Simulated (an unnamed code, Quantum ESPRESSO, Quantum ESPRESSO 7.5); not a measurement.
## 1T-ZnF2, 1 layer: response to a perpendicular field

Wanted: polarisability and gap of 1T-ZnF2, 1 layer against a perpendicular field.

Method: plane-wave DFT, RPBE, GBRV ultrasoft pseudopotentials made under PBE (geometry and cross-check by the unnamed code with PAW datasets; geometry under PBE), in Quantum ESPRESSO 7.5.

## (1) Starting point

The cell holds 3 atoms: 2 F and 1 Zn. Its edges and angles: a = 2.439 Å, b = 2.439 Å, c = 19.075 Å, α = 90.0°, β = 90.0°, γ = 120.0°. It derives from ZnF2. Vacuum lies along c.

This sheet is a model structure: its symmetry is held, and its stability is not tested here.

## (2) Relaxation with the unnamed code

A relaxation in the unnamed code fixes the structure of this slab for the runs on it.

File input.yaml:

```yaml
crystal:
  lattice:
    - [2.438894, 0.0, 0.0]
    - [-1.219447, 2.1121441611, 0.0]
    - [0.0, 0.0, 19.0748651544]
  atoms:
    - { symbol: F, position: [0.6666666667, 0.3333333333, 0.4456125866] }
    - { symbol: Zn, position: [0.0, 0.0, 0.5] }
    - { symbol: F, position: [0.3333333333, 0.6666666667, 0.5543874134] }
kpoints:
  mp_grid: { grid: [12, 12, 1] }
hamiltonian:
  xc: pbe
scf:
  occupations: { method: fermi_dirac, width: 0.05 }
  convergence: { dr2_threshold: 1.0e-08 }
efield:
  axis: 3
  dipole_correction: true
  ramp_position: 0.97
  ramp_width: 0.04
relax:
  f_tol: 0.01
  cell: { fix: [c, alpha, beta] }
output:
  write_potential: true
  write_density: true
  volumetric_format: npy
```

Command:

```bash
$ dft run input.yaml --threads 2 --pin off --max-ram 4096MiB --backend cpu --events-out ev --progress --plain --runs-dir out
```

Numbers of over 12 decimals in the logs are rounded to 6 here.

Output:

```text
Warning: relax.cell: scf.convergence.dr2_threshold = 1e-8 eV is looser than the 3e-10 eV advised for a relaxation that steers and ends on the stress (1e-10 eV for each atom of the cell: 3). What an SCF threshold leaves in a stress goes as its square root, and in the free energy as the threshold itself, and one threshold admits the most on a small cell: [figures from the program's tests cut] Set scf.convergence.dr2_threshold to 3e-10 eV or tighter. The threshold is an SCF's pass mark: one that does not reach it within its budget of iterations ends unconverged, or closes short of it on a stop that the run arms, and scf.convergence.dr2_threshold's page says what that costs each kind of run
Engine: dft, aarch64-unknown-linux-gnu
Pseudopotentials: kind: paw
Pseudopotential: F, paw, valence charge 7, recommended cutoff 420 eV (normal), F.paw
Pseudopotential: Zn, paw, valence charge 12, recommended cutoff 420 eV (normal), Zn.paw
Functional definition: PBE
  parameter kappa = 0.804
  parameter beta = 0.066725
  exchange = pbe_x(kappa = kappa, mu = beta*pi^2/3)
  correlation = pbe_c(beta = beta)
Crystal: 3 atoms, lattice volume = 98.260 Å³
Basis set: ecut = 420 eV, 1869 PW (Γ), exchange–correlation on 36×36×256 points (8 copies of the dense FFT grid, shifted against one another)
Bands: 17, of which v1, the nominal top of the filled ones, is band 13 counted from 1 (12 counted from 0)
Symmetry: 6 space group operations
k-points: 19 of 144 (time reversal used)
Non-local potential: F, projectors of the file, l = 0: 2, l = 1: 2, l = 2: 1
Non-local potential: Zn, projectors of the file, l = 0: 2, l = 1: 2, l = 2: 3, l = 3: 1
PAW form: soft (Blöchl's): semilocal exchange-correlation on the pseudo side does not see the compensation charge
PAW one-centre angular grid: F, 110 points (default); XC on 64 Gauss nodes
PAW one-centre angular grid: Zn, 590 points (default); XC on 64 Gauss nodes
Initial density: superposition of atomic densities (neutral atoms: chi_scale 0, normalization atom), corrected by the library's trained network
Initial wavefunctions: pseudopotential atomic-orbital guess
Functional: x = pbe(κ = 0.804, μ = 0.219515), c = pbe(β = 0.066725)
SCF iter   1: F=—  HF=-4931.090763 eV  |F-HF|=—  |Δ(HF+E_count)|=         —  Δρ=2.88e-3  dr2=2.32e-2  ethr=1.77e-3  p=0.000 e·Å  D=6.50e-5 V/Å  ΔV_dip=-0.00 eV  dr2_dipole=2.60e-8  V_vac-E_F(+/−)=3.60/3.60 eV  ⟨swp⟩=8.2  Hψ=2280  notcnv=0
efield: sawtooth ramp at fractional position 0.9700 (set: `efield.ramp_position`, or a place that a band, a saddle search or an elastic batch's reference lends), width 0.0400; the density the first Hamiltonian is built on has a dipole p = 0.000 e·Å; the dipole correction subtracts the counter field D = 6.50e-5 V/Å, which shifts the + side's vacuum level by -0.00 eV against the − side's; the planar-averaged density in the ramp window peaks in size at 1.0e-5 e/Å³
preconditioner: auto → none  [insulator: Δε(μ)=5.886 eV  Ē_g=18.665 eV  σ=0.050 eV  W_gap=1.00  n_scr=12 (ndim 8)  ℏωp=19.1 eV  f_vac=0.755  D(μ)=0.00/eV (n_scr^D=0)  ε∞_Penn≈2.0]
SCF iter   2: F=—  HF=-4931.082182 eV  |F-HF|=—  |Δ(HF+E_count)|=   8.58e-3  Δρ=1.62e-3  dr2=2.18e-3  ethr=8.92e-5  p=-0.000 e·Å  D=-8.97e-5 V/Å  ΔV_dip=0.00 eV  dr2_dipole=4.39e-8  V_vac-E_F(+/−)=4.13/4.12 eV  ⟨swp⟩=3.6  Hψ=898  notcnv=0
SCF iter   3: F=—  HF=-4931.082175 eV  |F-HF|=—  |Δ(HF+E_count)|=   7.07e-6  Δρ=5.02e-4  dr2=3.72e-4  ethr=8.37e-6  p=0.000 e·Å  D=1.08e-4 V/Å  ΔV_dip=-0.00 eV  dr2_dipole=2.52e-8  V_vac-E_F(+/−)=4.23/4.23 eV  ⟨swp⟩=3.4  Hψ=757  notcnv=0
SCF iter   4: F=—  HF=-4931.082534 eV  |F-HF|=—  |Δ(HF+E_count)|=   3.60e-4  Δρ=3.99e-4  dr2=9.47e-5  ethr=1.43e-6  p=-0.000 e·Å  D=-5.75e-5 V/Å  ΔV_dip=0.00 eV  dr2_dipole=1.64e-8  V_vac-E_F(+/−)=4.35/4.35 eV  ⟨swp⟩=3.4  Hψ=806  notcnv=0
SCF iter   5: F=—  HF=-4931.082834 eV  |F-HF|=—  |Δ(HF+E_count)|=   3.00e-4  Δρ=2.76e-5  dr2=3.02e-7  ethr=3.64e-7  p=0.000 e·Å  D=4.23e-5 V/Å  ΔV_dip=-0.00 eV  dr2_dipole=3.24e-9  V_vac-E_F(+/−)=4.42/4.42 eV  ⟨swp⟩=3.7  Hψ=785  notcnv=0
SCF iter   6: F=—  HF=-4931.082832 eV  |F-HF|=—  |Δ(HF+E_count)|=   2.21e-6  Δρ=9.99e-6  dr2=7.90e-8  ethr=1.16e-9  p=-0.000 e·Å  D=-1.48e-5 V/Å  ΔV_dip=0.00 eV  dr2_dipole=2.04e-9  V_vac-E_F(+/−)=4.42/4.42 eV  ⟨swp⟩=3.2  Hψ=783  notcnv=0
SCF iter   7: F=—  HF=-4931.082833 eV  |F-HF|=—  |Δ(HF+E_count)|=   4.71e-7  Δρ=4.84e-6  dr2=2.47e-8  ethr=3.04e-10  p=0.000 e·Å  D=3.60e-5 V/Å  ΔV_dip=-0.00 eV  dr2_dipole=2.18e-9  V_vac-E_F(+/−)=4.41/4.42 eV  ⟨swp⟩=3.3  Hψ=751  notcnv=0
SCF iter   8: F=-4931.082833 eV  HF=-4931.082833 eV  |F-HF|=1.51e-8  |Δ(HF+E_count)|=   4.75e-8  Δρ=1.43e-6  dr2=1.14e-9  ethr=3.85e-11  p=0.000 e·Å  D=6.61e-6 V/Å  ΔV_dip=-0.00 eV  dr2_dipole=4.77e-11  V_vac-E_F(+/−)=4.41/4.41 eV  ⟨swp⟩=11.2  Hψ=2698  notcnv=0
SCF 1 converged in 8 iterations: F = -4931.082833 eV  dr2 = 1.14e-9
  greatest PAW one-centre occupation: 1.000 electrons in one spin orbital (limit 2), on the Zn atom at site 1 (counted from 0), in its partial waves of l = 2
relax step   1: F+E_penalty+E_count = -4931.08283271 eV  Δ(F+E_penalty+E_count) = +0.000e0 eV  max|allowed force component| = 8.919e0 eV/Å  Δτ_max = 0.0000 Å  P = +39.901 GPa  Ω = 98.260 Å³  fix = [c, alpha, beta]  reactions: c +30.186 GPa  (8 SCF iters, accepted)
Crystal: 3 atoms, lattice volume = 108.094 Å³
Basis set: ecut = 420 eV, 2169 PW (Γ), exchange–correlation on 36×36×256 points (8 copies of the dense FFT grid, shifted against one another)
Initial density: handed on by an earlier stage of this run
Initial wavefunctions: those handed on with the density
iter 1 solved again at ethr=6.14e-4 eV; its pass at ethr=3.10e-3 eV (dr2=1.60e-1 eV) is discarded
SCF iter   1: F=—  HF=-4933.949674 eV  |F-HF|=—  |Δ(HF+E_count)|=         —  Δρ=1.60e-2  dr2=1.58e-1  ethr=6.14e-4  p=0.000 e·Å  D=7.54e-6 V/Å  ΔV_dip=-0.00 eV  dr2_dipole=7.04e-11  V_vac-E_F(+/−)=4.79/4.79 eV  ⟨swp⟩=1.0  Hψ=2590  notcnv=0
efield: sawtooth ramp at fractional position 0.9700 (set: `efield.ramp_position`, or a place that a band, a saddle search or an elastic batch's reference lends), width 0.0400; the density the first Hamiltonian is built on has a dipole p = 0.000 e·Å; the dipole correction subtracts the counter field D = 7.54e-6 V/Å, which shifts the + side's vacuum level by -0.00 eV against the − side's; the planar-averaged density in the ramp window peaks in size at 7.7e-6 e/Å³
[...]
relax step  15: F+E_penalty+E_count = -4936.89262608 eV  Δ(F+E_penalty+E_count) = -1.140e-2 eV  max|allowed force component| = 8.674e-4 eV/Å  Δτ_max = 0.0000 Å  P = +0.034 GPa  Ω = 166.228 Å³  fix = [c, alpha, beta]  reactions: c -0.002 GPa  stress off target by 5.21e-2 GPa on what of the cell is left free  SCF on the basis re-selected at this cell (its energy is not comparable with the rows above)  (7 SCF iters)
relax step  16: F+E_penalty+E_count = -4936.89222656 eV  Δ(F+E_penalty+E_count) = +3.995e-4 eV  max|allowed force component| = 1.180e-4 eV/Å  Δτ_max = 0.0021 Å  P = +0.002 GPa  Ω = 166.635 Å³  energy of the carried Pulay correction = -4.705e-4 eV  fix = [c, alpha, beta]  reactions: c +0.001 GPa  (6 SCF iters, accepted)
iter 1 solved again at ethr=1.04e-6 eV; its pass at ethr=3.10e-3 eV (dr2=2.71e-4 eV) is discarded
SCF iter   1: F=—  HF=-4936.892136 eV  |F-HF|=—  |Δ(HF+E_count)|=         —  Δρ=5.86e-5  dr2=1.61e-7  ethr=1.04e-6  p=0.000 e·Å  D=1.57e-5 V/Å  ΔV_dip=-0.00 eV  dr2_dipole=4.65e-12  V_vac-E_F(+/−)=6.71/6.71 eV  ⟨swp⟩=3.0  Hψ=2872  notcnv=0
efield: sawtooth ramp at fractional position 0.9700 (set: `efield.ramp_position`, or a place that a band, a saddle search or an elastic batch's reference lends), width 0.0400; the density the first Hamiltonian is built on has a dipole p = 0.000 e·Å; the dipole correction subtracts the counter field D = 1.57e-5 V/Å, which shifts the + side's vacuum level by -0.00 eV against the − side's; the planar-averaged density in the ramp window peaks in size at 6.1e-6 e/Å³
eigensolver tolerance schedule: the retry pair's looser diagonalisation over-reported the residual by 1679.91 of it (diagonalisation noise at 1.30 of the residual, at the tolerance the schedule requests for it); recorded, not acted on — ethr = c·dr2/N_el stays at c = 1.0e-1
preconditioner: auto → none  [insulator: Δε(μ)=4.542 eV  Ē_g=15.151 eV  σ=0.050 eV  W_gap=1.00  n_scr=12 (ndim 8)  ℏωp=14.7 eV  f_vac=0.765  D(μ)=0.00/eV (n_scr^D=0)  ε∞_Penn≈1.9]
SCF iter   2: F=—  HF=-4936.892445 eV  |F-HF|=—  |Δ(HF+E_count)|=   3.10e-4  Δρ=2.94e-5  dr2=6.28e-8  ethr=6.21e-10  p=0.000 e·Å  D=1.41e-5 V/Å  ΔV_dip=-0.00 eV  dr2_dipole=4.57e-12  V_vac-E_F(+/−)=6.71/6.71 eV  ⟨swp⟩=3.2  Hψ=835  notcnv=0
SCF iter   3: F=—  HF=-4936.892662 eV  |F-HF|=—  |Δ(HF+E_count)|=   2.16e-4  Δρ=1.06e-5  dr2=1.53e-8  ethr=2.42e-10  p=0.000 e·Å  D=1.63e-5 V/Å  ΔV_dip=-0.00 eV  dr2_dipole=1.12e-11  V_vac-E_F(+/−)=6.71/6.71 eV  ⟨swp⟩=2.6  Hψ=576  notcnv=0
iter 4 met the thresholds in force, and the SCF goes on: an eigenvalue changes by 7.87 meV, over its tolerance of 3.16 meV (output.eigenvalues, Limitations)
SCF iter   4: F=-4936.892725 eV  HF=-4936.892724 eV  |F-HF|=1.22e-6  |Δ(HF+E_count)|=   6.22e-5  Δρ=8.51e-7  dr2=4.00e-10  ethr=3.85e-11  p=0.000 e·Å  D=1.44e-5 V/Å  ΔV_dip=-0.00 eV  dr2_dipole=2.38e-12  V_vac-E_F(+/−)=6.71/6.71 eV  ⟨swp⟩=14.6  Hψ=2896  notcnv=0
iter 5 met the thresholds in force, and the SCF goes on: an eigenvalue changes by 6.39 meV, over its tolerance of 3.16 meV (output.eigenvalues, Limitations)
SCF iter   5: F=-4936.892725 eV  HF=-4936.892724 eV  |F-HF|=5.61e-7  |Δ(HF+E_count)|=   6.59e-7  Δρ=4.11e-7  dr2=9.66e-11  ethr=1.54e-12  p=0.000 e·Å  D=1.55e-5 V/Å  ΔV_dip=-0.00 eV  dr2_dipole=2.07e-12  V_vac-E_F(+/−)=6.71/6.71 eV  ⟨swp⟩=7.1  Hψ=2322  notcnv=0
Mixer restart at iter 5: flushing history
SCF iter   6: F=-4936.892725 eV  HF=-4936.892725 eV  |F-HF|=4.54e-10  |Δ(HF+E_count)|=   5.61e-7  Δρ=5.89e-7  dr2=4.65e-10  ethr=1.00e-12  p=0.000 e·Å  D=1.34e-5 V/Å  ΔV_dip=-0.00 eV  dr2_dipole=1.74e-11  V_vac-E_F(+/−)=6.71/6.71 eV  ⟨swp⟩=7.6  Hψ=2296  notcnv=0
SCF 17 converged in 6 iterations: F = -4936.892725 eV  dr2 = 4.65e-10
relax step  17: F+E_penalty+E_count = -4936.89272499 eV  Δ(F+E_penalty+E_count) = -4.984e-4 eV  max|allowed force component| = 1.486e-4 eV/Å  Δτ_max = 0.0000 Å  P = +0.003 GPa  Ω = 166.635 Å³  fix = [c, alpha, beta]  reactions: c -0.000 GPa  stress off target by 4.35e-3 GPa on what of the cell is left free  SCF on the basis re-selected at this cell (its energy is not comparable with the rows above)  (6 SCF iters)
basis re-selected at this cell: Δ(F+E_penalty+E_count) = -4.984e-4 eV, ΔP = +0.001 GPa vs the last step (what re-selecting the basis moved, of the pressure what is left beyond the Pulay correction that the steps carried, after the strain that the cell walked since its last selection, with what the two solves' SCF thresholds leave and, on support functions, any second-order correction that the steps lacked; it is no m [...]
WARN: The output density's exchange-correlation potential varies sharply where the density is thin. Do not read a vacuum level from v_tot or v_xc, or from such a field of the output density. On a cell that repeats whose density bears no net charge and no dipole along the vacuum's axis use v_es (v_loc + v_h of the components); under efield.dipole_correction with no amplitude use v_es + v_field, which holds any externa [...]
SCF converged after 6 iterations
an eigenvalue changed by more than its tolerance at an iteration that met the thresholds in force, so the SCF went on 2 times, its first undamped step at iteration 5: the last check found none over its tolerance
Free energy (F): -4936.892725 eV
Harris-Foulkes:  -4936.892725 eV  (|F-HF|=4.54e-10)
Internal energy: -4936.892725 eV  (E = F + TS)
E sigma→0 (E₀):  -4936.892725 eV
Fermi energy:    -4.143199 eV
Dipole field:    D = 0.000020 V/Å  (p = 0.000018 e·Å, saw-weighted, corrected)
Work function:   Φ+ = 6.7059 eV   Φ− = 6.7063 eV
Levels:          The Fermi level and band energies are counted from a zero that moves with the ramp; work functions are not
--- Per-component energies (eV) ---
  E_band       = -303.664780
  E_kinetic    = 542.290583
  E_local      = -18813.645725  (includes V_loc(G=0)·N_el)
  E_nonlocal   = 771.068180
  E_hartree    = 8997.163197
  E_xc         = -293.968762
  E_vxc        = -252.977671  (∫ρ·V_xc dr)
  E_paw        = -2238.087469  (= ΣΔE_a)
  E_vpaw       = -544.730578  (= ΣTr[D̂ρ^β])
  E_aug_tail   = 0.003720  (compensation charges beyond the density's cutoff)
  E_efield     = 0.000000  (sawtooth field / dipole correction)
  E_vefield    = -0.000097  (∫n·V_field dr)
  E_ewald      = 6098.283551
  E_smearing   = -0.000000  (= −TS)
  E_closure    = 0.000000  (closes the sum)
  Σ components = -4936.892725   (vs F -4936.892725, Δ=0.00e0)
--- Forces (eV/Å), atoms counted from 1 ---
  atom   1  F      0.00000000    -0.00000000     0.00015110
  atom   2  Zn     0.00000000    -0.00000000    -0.00008292
  atom   3  F      0.00000000     0.00000000    -0.00006076
  max |Σ_I F_I| component: 7.42e-6 eV/Å
--- Stress (GPa, compression-positive) ---
        0.004349       0.000000      -0.000000
        0.000000       0.004349       0.000000
       -0.000000       0.000000      -0.000357
  P = ⅓ Tr σ = 0.0028 GPa (0.028 kbar)
--- Band table (eV; the first three rows and the last of 19) ---
  k-point 0: bands = [... 9 lower, -7.9464, -7.6487, -6.4915, -6.4915, -1.9495, 1.3248, 2.4017, 3.0219]
  k-point 1: bands = [... 9 lower, -7.8825, -7.6005, -6.6060, -6.5100, -1.7069, 1.4941, 2.5323, 3.1764]
  k-point 2: bands = [... 9 lower, -7.9099, -7.4977, -6.8816, -6.5462, -1.0618, 1.9621, 2.9205, 3.6233]
  k-point 18: bands = [... 9 lower, -8.3828, -8.3828, -6.8082, -6.8082, 2.4085, 5.9368, 5.9369, 5.9398]
--- Relaxed structure (13 steps of the walk, 13 accepted, 4 SCFs on fresh bases) ---
  F+E_penalty+E_count = -4936.89272499 eV   max|allowed force component| = 1.486e-4 eV/Å   (the final SCF, on the basis selected at the relaxed cell)
  cell:  # Å, volume = 166.6346 Å³
    - [3.176044, 2.7280027218573127e-17, 0]
    - [-1.588022, 2.750535, 0]
    - [0, 0, 19.0748651544]
  atoms:
    - { symbol: F, position: [0.666667, 0.333333, 0.448697] }
    - { symbol: Zn, position: [0, 0, 0.500000] }
    - { symbol: F, position: [0.333333, 0.666667, 0.551303] }
```

Run time: 40 s. Hardware: 2 threads of Arm Neoverse V2, shared host; peak memory 0.39 GiB; 78 s of CPU time.

Step by step:

```
step  energy less that of the first step (eV)  largest force component (eV/Å)  pressure (GPa)  volume (Å³)
   1                                   0.0000                          8.9191           39.90        98.26
   2                                  -2.8037                          4.5785           21.54       108.09
   3                                  -4.2736                          1.7076            9.42       118.37
   4                                  -4.7772                          0.3437            2.07       129.13
   5                                  -4.8181                          0.0096           -0.56       134.21
  6*                                  -5.3216                          0.1127            3.82       134.21
   7                                  -5.5744                          0.1174            1.86       144.58
   8                                  -5.6805                          0.1071            0.17       156.44
   9                                  -5.6777                          0.0246           -0.18       159.62
  10                                  -5.6791                          0.0093           -0.05       159.19
 11*                                  -5.7878                          0.0170            0.67       159.19
  12                                  -5.7997                          0.0033            0.25       163.51
  13                                  -5.7983                          0.0170           -0.03       166.25
  14                                  -5.7984                          0.0008            0.01       166.23
 15*                                  -5.8098                          0.0009            0.03       166.23
  16                                  -5.8094                          0.0001            0.00       166.63
 17*                                  -5.8099                          0.0001            0.00       166.63
```

Relaxation steps marked * repeat the geometry before them on a plane-wave basis chosen anew for their cell, so energy and pressure can jump there.

```
cell as run  before  after   change
      a (Å)   2.439  3.176  +30.2 %
      b (Å)   2.439  3.176  +30.2 %
```

The atoms that moved most (Å, along periodic axes as changes of fractional coordinates times the final cell, across vacuum about the mean position):

```
atom     dx     dy      dz  length
  F3  0.000  0.000  -0.059   0.059
  F1  0.000  0.000   0.059   0.059
```

The relaxed structure:

```xyz
3
Lattice="3.1760 0.0000 0.0000 -1.5880 2.7505 0.0000 0.0000 0.0000 19.0749" Properties=species:S:1:pos:R:3
F     1.5880    0.9168    8.5588
Zn    0.0000    0.0000    9.5374
F     0.0000    1.8337   10.5160
```

Read from the output:

- free energy: -4936.8927 eV
- Fermi energy: -4.143 eV
- gap by band count: 4.542 eV
- symmetry operations: 6
- dipole along the normal: 1.80e-5 e·Å
- vacuum level at the upper face over a Fermi level inside the gap: 6.706 eV
- vacuum level at the lower face over a Fermi level inside the gap: 6.706 eV

(Part 1 of 6 ends here.)

[Logs are printed without paths, hosts, clocks, repeated set-up lines and the standing remarks that a program may print on its own settings, such as how far it seeks lower states.]

[Hosts, paths, dates, database ids (printed as entryN), source tags and the programs' standing remarks are cut or masked in the printed files.]

[Maps of the electrostatic potential energy from the unnamed code leave out the sawtooth potential of an applied field or a dipole correction, so their vacuum need not be flat; planar profiles and work functions include it.]
